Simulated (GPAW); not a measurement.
**Mo2NOS MXene monolayer: simulated STM images**

What would a tunnelling microscope show on Mo2NOS MXene monolayer?

Main program and level: GPAW 26.7.0; GPAW, PAW setups; layer in a repeated cell with vacuum, relaxation of atoms and in-plane cell, in the first sound run; inputs show where later runs differ.

## 1. The starting structure

The cell holds 5 atoms: 1 S, 2 Mo, 1 N and 1 O. Its edges and angles: a = 2.953 Å, b = 2.953 Å, c = 19.201 Å, α = 90.0°, β = 90.0°, γ = 120.0°. Vacuum lies along c.

## 2. Relaxation

Forces are removed first; all later runs use this geometry.

run.py

```python
import json
import numpy as np
from ase import Atoms
from ase.filters import FrechetCellFilter
from ase.optimize import BFGS
from gpaw import GPAW, PW

slab = Atoms(
    ['S', 'Mo', 'N', 'Mo', 'O'],
    positions=[
        [-0.00000, 1.70505, 7.00000],
        [1.47662, 0.85253, 8.73980],
        [0.00000, 0.00000, 9.90507],
        [-0.00000, 1.70505, 11.07033],
        [1.47662, 0.85253, 12.20123]],
    cell=[[2.95324, 0.0, 0.0], [-1.47662, 2.55758, 0.0], [0.0, 0.0, 19.2012]],
    pbc=[True, True, True])

slab.calc = GPAW(mode=PW(600), xc='PBE', kpts={'size': (12, 12, 1), 'gamma': True},
                 occupations={'name': 'fermi-dirac', 'width': 0.05}, nbands='160%',
                 convergence={'density': 1e-05}, maxiter=200,
                 symmetry={'tolerance': 1e-3}, txt='slab.txt')
result = {}
# The in-plane cell is free; stress needs a cell that repeats along all three vectors
path = []
opt = BFGS(FrechetCellFilter(slab, mask=[1, 1, 0, 0, 0, 1]), maxstep=0.2)
opt.attach(lambda: path.append((slab.get_potential_energy(), slab.positions.tolist(), slab.get_forces().tolist())))
result['relaxed'] = bool(opt.run(fmax=0.02, steps=45))
result['path'] = path
result['cell'] = slab.cell.tolist()
print('in-plane lattice', slab.cell.cellpar().round(4)[[0, 1, 5]])
energy = slab.get_potential_energy()
fermi = slab.calc.get_fermi_level()
v = slab.calc.get_electrostatic_potential().mean((0, 1)) - fermi
n = slab.calc.get_pseudo_density().mean((0, 1))
L = slab.cell[2, 2]
z = np.arange(len(v)) * L / len(v)
low, high = slab.positions[:, 2].min(), slab.positions[:, 2].max()
below, above = np.interp([low - 4.8, high + 4.8], z, v)
slopes = [np.interp(x, z, np.gradient(v, z)) for x in (low - 4.8, high + 4.8)]
eps = np.array([[slab.calc.get_eigenvalues(k, s) for k in range(len(slab.calc.get_ibz_k_points()))]
                for s in range(slab.calc.get_number_of_spins())]) - fermi
top, bottom = eps[eps < 0].max(), eps[eps > 0].min()
dipole = slab.get_dipole_moment()[2]
print(f'energy {energy:.4f} eV, Fermi level {fermi:.4f} eV, dipole {dipole:.5f} e A')
print(f'potential 4.8 A off the faces, from the Fermi level: lower {below:.4f} eV, upper {above:.4f} eV')
print(f'slope of the potential there: lower {slopes[0]:.5f}, upper {slopes[1]:.5f} eV/A')
print(f'nearest levels on the mesh: {top:.4f} and {bottom:.4f} eV')
print('magnetic moment', round(slab.get_magnetic_moment(), 3))
result.update(energy=energy, fermi=fermi, dipole=dipole, below=below, above=above, slopes=slopes, edges=[top, bottom],
              z=z.tolist(), v=v.tolist(), n=n.tolist(), positions=slab.positions.tolist(),
              forces=slab.get_forces(apply_constraint=False).tolist(), moments=slab.get_magnetic_moments().tolist())
json.dump(result, open('result.json', 'w'))
```

Started as:

```console
OMP_NUM_THREADS=1 OPENBLAS_NUM_THREADS=1 python run.py
```

Log:

```text
Step          Energy          fmax
BFGS:    0      -42.724055        3.461224
BFGS:    1      -43.005526        2.472314
BFGS:    2      -43.304337        1.575788
BFGS:    3      -43.348660        1.034899
BFGS:    4      -43.403695        0.224736
BFGS:    5      -43.409407        0.296757
BFGS:    6      -43.417976        0.394577
BFGS:    7      -43.423314        0.436495
BFGS:    8      -43.414113        0.354005
BFGS:    9      -43.413567        0.250568
BFGS:   10      -43.408760        0.140767
BFGS:   11      -43.408630        0.112949
BFGS:   12      -43.409127        0.029036
BFGS:   13      -43.409987        0.019998
in-plane lattice [  2.9393   2.9393 120.    ]
energy -43.3961 eV, Fermi level 1.3752 eV, dipole -0.08883 e A
potential 4.8 A off the faces, from the Fermi level: lower 5.4948 eV, upper 5.9397 eV
slope of the potential there: lower -0.11226, upper -0.11124 eV/A
nearest levels on the mesh: -0.0004 and 0.0752 eV
magnetic moment 0.0
```

Elapsed: 18 min, on 1 thread of AMD EPYC 7B13 (Zen 3), shared host; peak memory 0.47 GiB.

This run has no spin polarisation, although Mo can carry a moment.

This step gave:

| Item | Value |
| --- | --- |
| dipole along the normal | -0.08883 e·Å |
| levels nearest the Fermi level on the mesh | -3.60e-4, 0.07524 eV from the Fermi level |

Table of electrostatic potential energy of an electron (without an applied field's), less the Fermi level, planar mean by z:

```
z (Å)  electrostatic potential energy of an electron (without an applied field's), less the Fermi level, planar mean (eV)
  0.0                                                                                                                5.72
  0.5                                                                                                                5.66
  1.0                                                                                                                5.61
  1.5                                                                                                                5.55
  2.0                                                                                                                5.50
  2.5                                                                                                                5.44
  3.0                                                                                                                5.38
  3.5                                                                                                                5.33
  4.0                                                                                                                5.26
  4.5                                                                                                                5.17
  5.0                                                                                                                4.96
  5.5                                                                                                                4.15
  6.0                                                                                                               0.443
  6.5                                                                                                               -13.9
  7.0                                                                                                               -19.2
  7.5                                                                                                               -6.31
  8.0                                                                                                               -15.0
  8.5                                                                                                               -27.2
  9.0                                                                                                               -12.8
  9.5                                                                                                               -5.58
 10.0                                                                                                               -13.6
 10.5                                                                                                               -8.36
 11.0                                                                                                               -22.9
 11.5                                                                                                               -24.0
 12.0                                                                                                               -9.85
 12.5                                                                                                               -10.4
 13.0                                                                                                                3.05
 13.5                                                                                                                5.86
 14.0                                                                                                                6.22
 14.5                                                                                                                6.23
 15.0                                                                                                                6.18
 15.5                                                                                                                6.13
 16.0                                                                                                                6.08
 16.5                                                                                                                6.02
 17.0                                                                                                                5.96
 17.5                                                                                                                5.91
 18.0                                                                                                                5.85
 18.5                                                                                                                5.80
 19.0                                                                                                                5.74
```

The pseudo valence density, planar mean oscillates, so the rows of the table below give means over windows of 1 Å about each position, cut where the curve ends. Its maxima inside the range that stand out by 2 % of the span (Å: e/Å³): 7.2: 0.575, 8.4: 1.83, 9.9: 0.768, 11.3: 1.85, 12.3: 1.01. Its minima: 7.5: 0.522, 9.3: 0.485, 10.5: 0.611, 12.0: 0.784.

The pseudo valence density, planar mean by z; means over each step:

```
z (Å)  pseudo valence density, planar mean (e/Å³)
    3                                      3.3e-5
    4                                      7.0e-4
    5                                      0.0165
    6                                       0.249
    7                                       0.511
    8                                        1.01
    9                                       0.924
   10                                       0.694
   11                                        1.26
   12                                       0.958
   13                                       0.379
   14                                      0.0107
   15                                      2.7e-4
   16                                      9.0e-6
```

The relaxation lowered the energy of the cell by 0.689 eV (energies extrapolated to zero smearing; the optimiser's log prints free energies). The largest force left on a free atom is 0.020 eV/Å.

## 3. The slab's potential

The work function is the vacuum plateau of the electrostatic potential less the Fermi level; a dipole layer lets the two faces have plateaus of their own.

This step: GPAW, PAW setups; slab in vacuum (GPAW 26.7.0).

The cell differs from the one that the last finished run ended in (c 19.201 → 19.618 Å).

run.py

```python
import json
import numpy as np
from ase import Atoms
from ase.dft.stm import STM
from gpaw import GPAW, PW

slab = Atoms(
    ['S', 'Mo', 'N', 'Mo', 'O'],
    positions=[
        [0.00000, 1.69701, 7.00000],
        [1.46966, 0.84851, 8.66128],
        [-0.00000, 0.00000, 10.13573],
        [-0.00000, 1.69701, 11.46004],
        [1.46966, 0.84851, 12.61845]],
    cell=[[2.93931, -0.0, 0.0], [-1.46966, 2.54552, 0.0], [0.0, 0.0, 19.6184]],
    pbc=[True, True, False])

slab.calc = GPAW(mode=PW(500), xc='PBE', kpts={'size': (12, 12, 1), 'gamma': True},
                 occupations={'name': 'fermi-dirac', 'width': 0.05}, nbands='160%',
                 convergence={'density': 1e-05}, maxiter=200,
                 poissonsolver={'dipolelayer': 'xy'},
                 symmetry={'tolerance': 1e-3}, txt='slab.txt')
result = {}
energy = slab.get_potential_energy()
fermi = slab.calc.get_fermi_level()
v = slab.calc.get_electrostatic_potential().mean((0, 1)) - fermi
n = slab.calc.get_pseudo_density().mean((0, 1))
L = slab.cell[2, 2]
z = np.arange(len(v)) * L / len(v)
low, high = slab.positions[:, 2].min(), slab.positions[:, 2].max()
below, above = np.interp([low - 4.8, high + 4.8], z, v)
slopes = [np.interp(x, z, np.gradient(v, z)) for x in (low - 4.8, high + 4.8)]
eps = np.array([[slab.calc.get_eigenvalues(k, s) for k in range(len(slab.calc.get_ibz_k_points()))]
                for s in range(slab.calc.get_number_of_spins())]) - fermi
top, bottom = eps[eps < 0].max(), eps[eps > 0].min()
dipole = slab.get_dipole_moment()[2]
print(f'energy {energy:.4f} eV, Fermi level {fermi:.4f} eV, dipole {dipole:.5f} e A')
print(f'potential 4.8 A off the faces, from the Fermi level: lower {below:.4f} eV, upper {above:.4f} eV')
print(f'slope of the potential there: lower {slopes[0]:.5f}, upper {slopes[1]:.5f} eV/A')
print(f'nearest levels on the mesh: {top:.4f} and {bottom:.4f} eV')
print('magnetic moment', round(slab.get_magnetic_moment(), 3))
result.update(energy=energy, fermi=fermi, dipole=dipole, below=below, above=above, slopes=slopes, edges=[top, bottom],
              z=z.tolist(), v=v.tolist(), n=n.tolist(), positions=slab.positions.tolist(),
              forces=slab.get_forces(apply_constraint=False).tolist(), moments=slab.get_magnetic_moments().tolist())

# Images need the states of the whole zone, up to time reversal
slab.calc = slab.calc.fixed_density(symmetry={'point_group': False}, txt='states.txt', nbands='250%',
                                    convergence={'bands': 'CBM+1.3'})
stm = STM(slab)
result['stm'] = []
for bias in [-1.0, 1.0]:
    height = high + 3.0
    current = stm.get_averaged_current(bias, height)
    x, y, h = stm.scan(bias, current)
    i, f = divmod(height / L * stm.ldos.shape[2], 1)
    I = abs((1 - f) * stm.ldos[:, :, int(i)] + f * stm.ldos[:, :, int(i) + 1])
    print(f'bias {bias} V: mean current at 3.0 A {current:.4e}, corrugation {np.ptp(h):.4f} A')
    result['stm'].append(dict(bias=bias, current=current, h=(h - high).tolist(), I=I.tolist()))
json.dump(result, open('result.json', 'w'))
```

Log:

```text
energy -42.6274 eV, Fermi level 1.2140 eV, dipole -0.05525 e A
potential 4.8 A off the faces, from the Fermi level: lower 5.0762 eV, upper 6.4078 eV
slope of the potential there: lower -0.00067, upper 0.00055 eV/A
nearest levels on the mesh: -0.0033 and 0.0758 eV
magnetic moment 0.0
bias -1.0 V: mean current at 3.0 A 5.6459e-06, corrugation 0.2657 A
bias 1.0 V: mean current at 3.0 A 7.4564e-06, corrugation 0.2698 A
```

The job ended after 2.9 min (1 thread; peak memory 0.61 GiB).

This step gave:

```
dipole along the normal                    : -0.05525 e·Å
levels nearest the Fermi level on the mesh : -0.003256, 0.07581 eV from the Fermi level
upper work function                        : 6.408 eV
lower work function                        : 5.076 eV
corrugation -1                             : 0.2657 Å
corrugation 1                              : 0.2698 Å
```

Table of electrostatic potential energy of an electron (without an applied field's), less the Fermi level, planar mean by z:

z (Å), electrostatic potential energy of an electron (without an applied field's), less the Fermi level, planar mean (eV) and a bar from the least value:
```
      0.0        5.7 #############################
      0.5        5.1 #############################
      1.0        5.1 #############################
      1.5        5.1 #############################
      2.0        5.1 #############################
      2.5        5.1 #############################
      3.0        5.1 #############################
      3.5        5.1 #############################
      4.0        5.1 #############################
      4.5        5.0 #############################
      5.0        5.0 #############################
      5.5        4.5 ############################
      6.0        2.5 ###########################
      6.5       -6.6 ###################
      7.0      -23.2 ####
      7.5       -8.9 #################
      8.0       -9.3 ################
      8.5      -25.4 ##
      9.0      -19.7 #######
      9.5       -6.0 ###################
     10.0      -11.9 ##############
     10.5       -8.2 #################
     11.0      -16.0 ##########
     11.5      -27.9 
     12.0      -13.6 ############
     12.5      -11.7 ##############
     13.0       -0.6 ########################
     13.5        5.4 #############################
     14.0        6.3 ##############################
     14.5        6.4 ##############################
     15.0        6.4 ##############################
     15.5        6.4 ##############################
     16.0        6.4 ##############################
     16.5        6.4 ##############################
     17.0        6.4 ##############################
     17.5        6.4 ##############################
     18.0        6.4 ##############################
     18.5        6.4 ##############################
     19.0        6.4 ##############################
     19.5        6.0 ##############################
```

(Continued in part 2 of 2.)

[Logs are printed without paths, hosts, clocks, repeated set-up lines and the standing remarks that a program may print on its own settings, such as how far it seeks lower states.]

[Hosts, paths, dates, database ids (printed as entryN), source tags and the programs' standing remarks are cut or masked in the printed files.]
